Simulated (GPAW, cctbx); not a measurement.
## VIr3: what bonding does to one electron reflection, worked out

VIr3, Pm-3m (no. 221), a = 3.8323 Å, b = 3.8323 Å, c = 3.8323 Å, α = 90.00°, β = 90.00°, γ = 90.00°.

| atom | mult. | x | y | z |
| --- | --- | --- | --- | --- |
| Ir1 | 3 | 0 | 1/2 | 1/2 |
| V1 | 1 | 0 | 0 | 0 |

The structure was built from the Cu3Au structure type, with a starting volume within about 10 % of a database entry's, and then relaxed; it need not be the stable form.

A DFT run (GPAW, PBE, 450 eV, 6×6×6 k-points, Fermi–Dirac width 0.1 eV, spin-polarised) gives the static X-ray structure factor of 010 as 51.222 e for the conventional cell; superposed free atoms give 51.263 e. **Problem.** Find the Fourier component V of the crystal potential and the two-beam extinction distance at 80 kV in both cases.

## Step 1: Geometry

The cell volume is Ω = 56.28 Å³ and d(010) = 3.8323 Å, so g = 1/d = 0.2609 Å⁻¹.

## Step 2: The nuclei

Electrons feel nuclei as well as electrons, so the nuclear charges are summed with the same phases.

Phase sums Σ exp(2πi h·x), turned so that the total is real and positive: Ir +1.000, V -1.000. Then F_Z = 77 × (+1.000) + 23 × (-1.000) = 54.00 e. The electron term has the same sign for this reflection.

## Step 3: Mott–Bethe

Poisson's equation, term by term, gives V = (e/4πε₀)(F_Z − F)/(πΩg²), with e/4πε₀ = 14.3996 V Å.

The prefactor is 14.3996 × 3.8323²/(π × 56.28) = 1.19600 V per electron. Free atoms: (54.00 − 51.263) × 1.19600 = 3.273 V. Crystal: (54.00 − 51.222) × 1.19600 = 3.322 V. F changes by -0.08 % and V by +1.5 %: the same 0.04 e is measured against F_Z − F = 2.7 e in place of F = 51.3 e.

## Step 4: Extinction distance

In the two-beam case ξ = 1/(λU) with U = 2γm₀eV/h², that is ξ = 150.41 V Å²/(γλV).

At 80 kV, λ = 0.04176 Å and γ = 1.1566. Free atoms: ξ = 951 Å. Crystal: ξ = 937 Å. The thickness fringes go as sin²(πt/ξ), so the two patterns slip by a quarter of a period when t|1/ξ₁ − 1/ξ₀| = 1/4, at t ≈ 1588 nm, thicker than usual samples. Thermal motion, absorption and many-beam coupling, left out here, change a real pattern.

## Step 5: Answer

V(010) is 3.32 V against 3.27 V, and ξ is 937 against 951 Å. Limits: static atoms, two beams.

Wall times of the underlying runs (VIr3), on shared hosts:

| program | run | level | atoms | k-mesh | cutoff | hardware | wall time |
| --- | --- | --- | --- | --- | --- | --- | --- |
| GPAW | relaxation | PBE, spin-polarised | 4 | 5×5×5 | 570 eV | 4 MPI ranks of Arm Neoverse N1 | 87 s |
| GPAW | SCF and density | PBE, spin-polarised | 4 | 6×6×6 | 450 eV | 4 MPI ranks of Arm Neoverse N1 | 34 s |
| cctbx | structure factors | – | – | – | – | 1 thread of Arm Neoverse N1 | 0.46 s |

Each time is that of one step. Some steps read the files of earlier runs, which need not all be listed here.
